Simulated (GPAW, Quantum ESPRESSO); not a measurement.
# Near-edge structure at the Zn K edge of ZnCu (Pm-3m), part 3 of 4

Do two independent programs agree on the Zn K edge of ZnCu (Pm-3m)? The same cell and functional are run with XSpectra and with GPAW.

Quantum ESPRESSO 7.5 and GPAW 26.7.0; core-hole supercells, plane-wave PAW PBE.

So far. Step 7 (Spectrum with XCH, Zn atom 1 (Quantum ESPRESSO)): The total-energy difference is 9696.10 eV. One term is added: -30.96 eV, since the hole is spin-paired here and a spin-polarised one costs that much less in the free atom (computed apart). The photon energy is then 9665.14 eV. The tabulated edge of the element is 9659 eV. The functional leaves an error of a few eV in such absolute values.

## 8. Quadrupole spectrum with XCH, Zn atom 1 (Quantum ESPRESSO)

Level of this step: X-ray absorption near-edge structure, plane-wave PAW PBE, one-electron final states by a Lanczos continued fraction (Quantum ESPRESSO).

Pre-edge features of transition metals can come from s→d transitions, which the dipole operator misses, so the quadrupole term is computed on the same field.

Changed against the first core-hole run: operator from dipole to quadrupole.

Contents of xspectra.in:

```
&input_xspectra
   calculation='xanes_quadrupole', edge='K'
   prefix='x', outdir='tmp', xiabs=1, xe0=12.8901
   xonly_plot=.false., x_save_file='xanes.sav'
   xniter=3000, xcheck_conv=20, xerror=0.005
   xcoordcrys=.false., xepsilon(1)=1, xepsilon(2)=0, xepsilon(3)=0
   xkvec(1)=0, xkvec(2)=1, xkvec(3)=0
/
&plot
   xnepoint=109, xemin=-8, xemax=22, terminator=.true., cut_occ_states=.true.
   xgamma=0.83
/
&pseudos
   filecore='../Zn.wfc'
/
&cut_occ
   cut_desmooth=0.1, cut_stepl=0.05, cut_stepu=0.05, cut_ierror=1e-5
/
4 4 4 0 0 0
```

On the command line:

```
$ OMP_NUM_THREADS=1 mpirun --oversubscribe --bind-to none -np 4 xspectra.x -nk 4 -in xspectra.in > xspectra.out
```

Numbers of over 12 decimals in the logs are rounded to 6 here.

Log:

```text
     [... banner and references ...]
Reading input_file

     calculation: xanes_qyadrupole

     xepsilon  [cartesian coordinates]:   1.000000   0.000000   0.000000

     xonly_plot: FALSE
        => complete calculation: Lanczos + spectrum plot

     filecore (core-wavefunction file): ../Zn.wfc

     main plot parameters:
        cut_occ_states: TRUE
        gamma_mode:  constant
        -> using xgamma [eV]:  0.83
        xemin [eV]:  -8.00
        xemax [eV]:  22.00
        xnepoint:  109
        xe0 [eV]:  12.890100 (energy zero read in input file)

[...]
Results of STEP 1 successfully written in x_save_file
     x_save_file name:
     ->  xanes.sav
     x_save_file version:  2

     ... End STEP 1 ...

     ... Begin STEP 2 ...

     The spectrum is calculated using the following parameters:
        xe0 [eV]:   12.8901
        the occupied states are elimintate from the spectrum
        xemin [eV]:  -8.00
        xemax [eV]:  22.00
        xnepoint:  109
        constant broadening parameter [eV]:    0.830
        Core level energy [eV]:  -9659.
         (from electron binding energy of neutral atoms in X-ray data booklet)

     Cross-section successfully written in xanes.dat

     ... End STEP 2 ...

                                END JOB XSpectra
```

Elapsed: 67 s, on 4 MPI ranks of Arm Neoverse V2, shared host; peak memory 0.24 GiB; 4.4 min of CPU time.

Dipole and quadrupole parts on one scale (eps x, k y):

```csv
E (eV),dipole,quadrupole × 20
-3.0,0.07,0.00
-2.0,0.09,0.00
-1.0,0.14,0.00
0.0,0.28,0.01
1.0,0.47,0.01
2.0,0.52,0.02
3.0,0.63,0.02
4.0,0.86,0.02
5.0,1.03,0.02
6.0,1.12,0.02
7.0,1.17,0.02
8.0,1.17,0.02
9.0,1.13,0.02
10.0,1.01,0.02
11.0,1.16,0.03
12.0,1.10,0.03
13.0,1.07,0.03
14.0,1.40,0.02
15.0,1.36,0.02
16.0,1.15,0.02
17.0,0.97,0.02
18.0,1.00,0.03
19.0,0.95,0.03
20.0,0.88,0.04
21.0,0.83,0.04
22.0,0.86,0.04
```

## 9. The field without a hole (GPAW)

The second program starts from its own ground state, on the same cell and functional.

Contents of scf.py:

```python
import numpy as np
from ase import Atoms
from ase.parallel import parprint, paropen
from gpaw import GPAW, PW, FermiDirac, Mixer, MixerDif, setup_paths
from gpaw.test import gen
setup_paths.insert(0, '.')
gen('Zn', name='nch1s', xcname='PBE', corehole=(1, 0, 0), write_xml=True)
from gpaw.mpi import world
world.barrier()

atoms = Atoms('ZnCu',
    cell=[[2.945, 0, 0],
     [0, 2.945, 0],
     [0, 0, 2.945]],
    scaled_positions=[[0.5, 0.5, 0.5],
     [0, 0, 0]],
    pbc=True)
atoms.calc = calc = GPAW(legacy_gpaw=True, mode=PW(500), xc='PBE', setups={0: 'nch1s'},
    kpts={'size': (8, 8, 8), 'gamma': True}, occupations=FermiDirac(0.05),
    charge=0, mixer=Mixer(0.1, 5, 50), maxiter=150,
    convergence={'density': 0.0001}, txt='scf.txt')
energy = atoms.get_potential_energy() + calc.get_reference_energy()
ef = calc.get_fermi_level()
out = dict(energy=energy, fermi=ef, forces=atoms.get_forces().tolist())
parprint(f'all-electron energy {energy:.4f} eV, Fermi level {ef:.4f} eV')
ev = np.array([[calc.get_eigenvalues(k, s) for k in range(len(calc.get_ibz_k_points()))] for s in range(calc.get_number_of_spins())])
out['homo'], out['lumo'], out['counts'] = ev[ev < ef].max(), ev[ev > ef].min(), sorted(set((ev < ef).sum((0, 2)).tolist()))
out['filled'] = (ev[:, 0] < ef).sum(1).tolist()
import json
with paropen('out.json', 'w') as f:
    json.dump(out, f)
```

On the command line:

```
$ OMP_NUM_THREADS=1 mpirun -n 4 gpaw python scf.py
```

Log:

```text
Input parameters:
  convergence: {density: 0.0001}
  kpts: {gamma: True,
         size: (8, 8, 8)}
  maxiter: 150
  mixer: {backend: pulay,
          beta: 0.1,
          method: separate,
          nmaxold: 5,
          weight: 50}
  mode: {ecut: 500.0,
         name: pw}
  occupations: {fixmagmom: False,
                name: fermi-dirac,
                width: 0.05}
  setups: {0: nch1s}
  xc: PBE

Initialize ...

[...]
*s    :     0.780349
4p(0) :    -0.041035     1.007410
*p    :     0.958965
3d(10):    -0.372700     0.153765
*d    :     0.627300
--------------------------------

Diagonalizing with gridspacing h=0.050

state   all-electron     PAW
-------------------------------
4s:      -0.219651    -0.219820
4p:      -0.041035    -0.041071
3d:      -0.372700    -0.373322
*f:                    0.071886
-------------------------------
all-electron energy -93887.8307 eV, Fermi level 7.6402 eV
[key lines of the parts left out:]
Converged after 17 iterations.
Dipole moment: (-0.000000, 0.000000, -0.000000) |e|*Ang
Free energy:     -5.053894
Fermi level: 7.64019
```

The mesh shows no gap, so the system is treated as a metal and the core electron is put at the Fermi level (neutral cell).

## 10. Spectrum without a core hole, Zn atom 1 (GPAW)

This cheap baseline ignores the attraction of the hole: it shows the absorber's empty states as they are in the ground state. The data set with a hole of occupation 0 only carries the core orbital.

Contents of xas.py:

```python
import numpy as np
from ase import Atoms
from ase.parallel import parprint, paropen
from gpaw import GPAW, PW, FermiDirac, Mixer, MixerDif, setup_paths
from gpaw.test import gen
setup_paths.insert(0, '.')
gen('Zn', name='nch1s', xcname='PBE', corehole=(1, 0, 0), write_xml=True)
from gpaw.mpi import world
world.barrier()

atoms = Atoms('ZnCu',
    cell=[[2.945, 0, 0],
     [0, 2.945, 0],
     [0, 0, 2.945]],
    scaled_positions=[[0.5, 0.5, 0.5],
     [0, 0, 0]],
    pbc=True)
atoms.calc = calc = GPAW(legacy_gpaw=True, mode=PW(500), xc='PBE', setups={0: 'nch1s'},
    kpts={'size': (11, 11, 11), 'gamma': True}, occupations=FermiDirac(0.1),
    charge=0, mixer=Mixer(0.1, 5, 50), maxiter=150,
    convergence={'density': 0.0001}, txt='scf.txt')
energy = atoms.get_potential_energy() + calc.get_reference_energy()
ef = calc.get_fermi_level()
out = dict(energy=energy, fermi=ef, forces=atoms.get_forces().tolist())
parprint(f'all-electron energy {energy:.4f} eV, Fermi level {ef:.4f} eV')
ev = np.array([[calc.get_eigenvalues(k, s) for k in range(len(calc.get_ibz_k_points()))] for s in range(calc.get_number_of_spins())])
out['homo'], out['lumo'], out['counts'] = ev[ev < ef].max(), ev[ev > ef].min(), sorted(set((ev < ef).sum((0, 2)).tolist()))
out['filled'] = (ev[:, 0] < ef).sum(1).tolist()

from ase.units import Ha
from gpaw.xas import dipole_matrix_elements
nb = int(calc.get_number_of_electrons() / 2) + 19
top = nb
nscf = calc.fixed_density(kpts={'size': (10, 10, 10), 'gamma': True},
    convergence={'eigenstates': 1.0}, txt='nscf.txt')
nscf.diagonalize_full_hamiltonian(nbands=nb)
cell = atoms.cell.array
ops = [cell.T @ U.T @ np.linalg.inv(cell.T) for U in nscf.wfs.kd.symmetry.op_scc]
E = np.arange(-25, 34, 0.1)
fwhm = np.interp(E, [4, 25], [1.67, 3.5])
Y, X, zero, highest = 0, 0, 1e9, 1e9
for spin in range(nscf.get_number_of_spins()):
    wfs = nscf.wfs
    A = dipole_matrix_elements(wfs.setups[0])
    eps = np.zeros((wfs.kd.nibzkpts, nb))
    d = np.zeros((3, A.shape[1], wfs.kd.nibzkpts, nb), complex)
    for kpt in wfs.kpt_u:
        if kpt.s == spin and 0 in kpt.P_ani:
            eps[kpt.k] = kpt.eps_n * Ha
            d[:, :, kpt.k] = (kpt.weight * wfs.nspins / 2) ** 0.5 * np.inner(A, kpt.P_ani[0])
    world.sum(eps)
    world.sum(d)
    T = np.einsum('amkn,bmkn->abkn', d, d.conj()).real
    T = sum(np.einsum('ai,ijkn,bj->abkn', R, T, R) for R in ops) / len(ops)
    empty = eps > ef
    zero, highest = min(zero, eps[empty].min()), min(highest, eps[:, top - 1].min())
    lines = [(eps, T, empty)] if spin == 0 else lines + [(eps, T, empty)]
for eps, T, empty in lines:
    f = np.einsum('aakn->akn', T).reshape(3, -1)
    x = eps.ravel() - zero
    w = np.interp(x, E, fwhm) / 2.35482
    g = np.exp(-0.5 * ((E[:, None] - x) / w) ** 2) / (w * (2 * np.pi) ** 0.5)
    Y = Y + (f * empty.ravel()) @ g.T
    X = X + (f * ~empty.ravel()) @ g.T
out.update(E=E.round(2).tolist(), xas=Y.tolist(), xes=X.tolist(), zero=zero, valid=highest - zero, nk=len(eps), nb=nb)
for i in range(0, len(E), 10):
    parprint(f'{E[i]:7.2f}', *(f'{v:10.3e}' for v in Y[:, i]))
import json
with paropen('out.json', 'w') as f:
    json.dump(out, f)
```

On the command line:

```
$ OMP_NUM_THREADS=1 mpirun -n 4 gpaw python xas.py
```

Log:

```text
Input parameters:
  convergence: {density: 0.0001}
  kpts: {gamma: True,
         size: (11, 11, 11)}
  maxiter: 150
  mixer: {backend: pulay,
          beta: 0.1,
          method: separate,
          nmaxold: 5,
          weight: 50}
  mode: {ecut: 500.0,
         name: pw}
  occupations: {fixmagmom: False,
                name: fermi-dirac,
                width: 0.1}
  setups: {0: nch1s}
  xc: PBE

Initialize ...

[...]
*d    :     0.627300
--------------------------------

Diagonalizing with gridspacing h=0.050

state   all-electron     PAW
-------------------------------
4s:      -0.219651    -0.219820
4p:      -0.041035    -0.041071
3d:      -0.372700    -0.373322
*f:                    0.071886
-------------------------------
all-electron energy -93887.8263 eV, Fermi level 7.8350 eV
[...]
32.00  1.767e-07  1.767e-07  1.767e-07
  33.00  1.765e-07  1.765e-07  1.765e-07
[key lines of the parts left out:]
Converged after 20 iterations.
Dipole moment: (0.000000, 0.000000, -0.000000) |e|*Ang
Free energy:     -5.054514
Fermi level: 7.83501
```

The Zn K spectrum, Zn atom 1, no core hole (energy from the lowest empty level; intensity scaled to a mean of 1 over the first 20 eV):

| E (eV) | intensity |
| --- | --- |
| -2.0 | 0.00 |
| -1.4 | 0.02 |
| -0.8 | 0.10 |
| -0.2 | 0.25 |
| 0.4 | 0.39 |
| 1.0 | 0.40 |
| 1.6 | 0.37 |
| 2.2 | 0.41 |
| 2.8 | 0.50 |
| 3.4 | 0.55 |
| 4.0 | 0.62 |
| 4.6 | 0.73 |
| 5.2 | 0.85 |
| 5.8 | 0.96 |
| 6.4 | 1.07 |
| 7.0 | 1.13 |
| 7.6 | 1.14 |
| 8.2 | 1.14 |
| 8.8 | 1.16 |
| 9.4 | 1.16 |
| 10.0 | 1.13 |
| 10.6 | 1.10 |
| 11.2 | 1.10 |
| 11.8 | 1.11 |
| 12.4 | 1.12 |
| 13.0 | 1.14 |
| 13.6 | 1.22 |
| 14.2 | 1.33 |
| 14.8 | 1.42 |
| 15.4 | 1.47 |
| 16.0 | 1.46 |
| 16.6 | 1.39 |
| 17.2 | 1.30 |
| 17.8 | 1.18 |
| 18.4 | 1.06 |
| 19.0 | 0.97 |
| 19.6 | 0.90 |
| 20.2 | 0.87 |
| 20.8 | 0.87 |
| 21.4 | 0.89 |
| 22.0 | 0.92 |
| 22.6 | 0.94 |
| 23.2 | 0.96 |
| 23.8 | 0.98 |
| 24.4 | 1.01 |
| 25.0 | 1.03 |
| 25.6 | 1.05 |
| 26.2 | 1.05 |
| 26.8 | 1.04 |
| 27.4 | 1.02 |
| 28.0 | 1.00 |
| 28.6 | 1.00 |
| 29.2 | 1.01 |
| 29.8 | 1.05 |
| 30.4 | 1.10 |
| 31.0 | 1.14 |
| 31.6 | 1.18 |

Main maxima below 30 eV (height): 0.8 eV (0.41), 9.0 eV (1.16), 15.6 eV (1.47) and 26.0 eV (1.05). 

The same matrix elements for filled bands give the Zn K emission of Zn atom 1 (ground-state approximation; energy from the lowest empty level, largest value 1):

| E (eV) | emission |
| --- | --- |
| -24.00 | 0.00 |
| -23.25 | 0.00 |
| -22.50 | 0.00 |
| -21.75 | 0.00 |
| -21.00 | 0.00 |
| -20.25 | 0.00 |
| -19.50 | 0.00 |
| -18.75 | 0.00 |
| -18.00 | 0.00 |
| -17.25 | 0.00 |
| -16.50 | 0.00 |
| -15.75 | 0.00 |
| -15.00 | 0.00 |
| -14.25 | 0.00 |
| -13.50 | 0.00 |
| -12.75 | 0.00 |
| -12.00 | 0.00 |
| -11.25 | 0.00 |
| -10.50 | 0.01 |
| -9.75 | 0.03 |
| -9.00 | 0.08 |
| -8.25 | 0.17 |
| -7.50 | 0.24 |
| -6.75 | 0.27 |
| -6.00 | 0.32 |
| -5.25 | 0.46 |
| -4.50 | 0.75 |
| -3.75 | 1.00 |
| -3.00 | 0.84 |
| -2.25 | 0.65 |
| -1.50 | 0.71 |
| -0.75 | 0.63 |
| 0.00 | 0.30 |
| 0.75 | 0.06 |
| 1.50 | 0.01 |
| 2.25 | 0.00 |
| 3.00 | 0.00 |

Emission maxima: -3.6 eV (1.00) and -1.2 eV (0.72).

## 11. Reference energy of the supercell (GPAW)

Total energies of two programs can't be mixed, so the cell and mesh of GPAW's hole run get a reference energy of their own.

scf.py: that of step 9 with these lines changed.

```diff
@@ -10,11 +10,25 @@
 
-atoms = Atoms('ZnCu',
-    cell=[[2.945, 0, 0],
-     [0, 2.945, 0],
-     [0, 0, 2.945]],
-    scaled_positions=[[0.5, 0.5, 0.5],
-     [0, 0, 0]],
+atoms = Atoms('Zn8Cu8',
+    cell=[[5.89, 0, 0],
+     [0, 5.89, 0],
+     [0, 0, 5.89]],
+    scaled_positions=[[0.25, 0.25, 0.25],
+     [0.25, 0.25, 0.75],
+     [0.25, 0.75, 0.25],
+     [0.75, 0.25, 0.25],
+     [0.25, 0.75, 0.75],
+     [0.75, 0.25, 0.75],
+     [0.75, 0.75, 0.25],
+     [0.75, 0.75, 0.75],
+     [0, 0, 0],
+     [0, 0, 0.5],
+     [0, 0.5, 0],
+     [0.5, 0, 0],
+     [0, 0.5, 0.5],
+     [0.5, 0, 0.5],
+     [0.5, 0.5, 0],
+     [0.5, 0.5, 0.5]],
     pbc=True)
 atoms.calc = calc = GPAW(legacy_gpaw=True, mode=PW(500), xc='PBE', setups={0: 'nch1s'},
-    kpts={'size': (8, 8, 8), 'gamma': True}, occupations=FermiDirac(0.05),
+    kpts={'size': (4, 4, 4), 'gamma': True}, occupations=FermiDirac(0.1),
     charge=0, mixer=Mixer(0.1, 5, 50), maxiter=150,
```

On the command line:

```
$ OMP_NUM_THREADS=1 mpirun -n 4 gpaw python scf.py
```

Log:

```text
Input parameters:
  convergence: {density: 0.0001}
  kpts: {gamma: True,
         size: (4, 4, 4)}
  maxiter: 150
  mixer: {backend: pulay,
          beta: 0.1,
          method: separate,
          nmaxold: 5,
          weight: 50}
  mode: {ecut: 500.0,
         name: pw}
  occupations: {fixmagmom: False,
                name: fermi-dirac,
                width: 0.1}
  setups: {0: nch1s}
  xc: PBE

Initialize ...

[...]
*s    :     0.780349
4p(0) :    -0.041035     1.007410
*p    :     0.958965
3d(10):    -0.372700     0.153765
*d    :     0.627300
--------------------------------

Diagonalizing with gridspacing h=0.050

state   all-electron     PAW
-------------------------------
4s:      -0.219651    -0.219820
4p:      -0.041035    -0.041071
3d:      -0.372700    -0.373322
*f:                    0.071886
-------------------------------
all-electron energy -751102.6489 eV, Fermi level 7.6804 eV
[key lines of the parts left out:]
Converged after 18 iterations.
Dipole moment: (-0.000001, -0.000001, -0.000001) |e|*Ang
Free energy:    -40.494574
Fermi level: 7.68044
```

Reference energy: -751102.649 eV with the cores included.

(Part 3 of 4 ends here.)

[Banner, clock and machine lines of the logs are left out without a mark of their own.]

[Logs are printed without paths, hosts, clocks, repeated set-up lines and the standing remarks that a program may print on its own settings, such as how far it seeks lower states.]

[Hosts, paths, dates, database ids (printed as entryN), source tags and the programs' standing remarks are cut or masked in the printed files.]

[Lists of maxima count a maximum above −3 eV only where it reaches 4 % of the highest in the window and stands out from its surroundings by 2 % of it (1.5 % where it reaches 55 %); shoulders and weaker maxima are passed over, and of the rest the first, up to two pre-edge ones and the few strongest are named.]
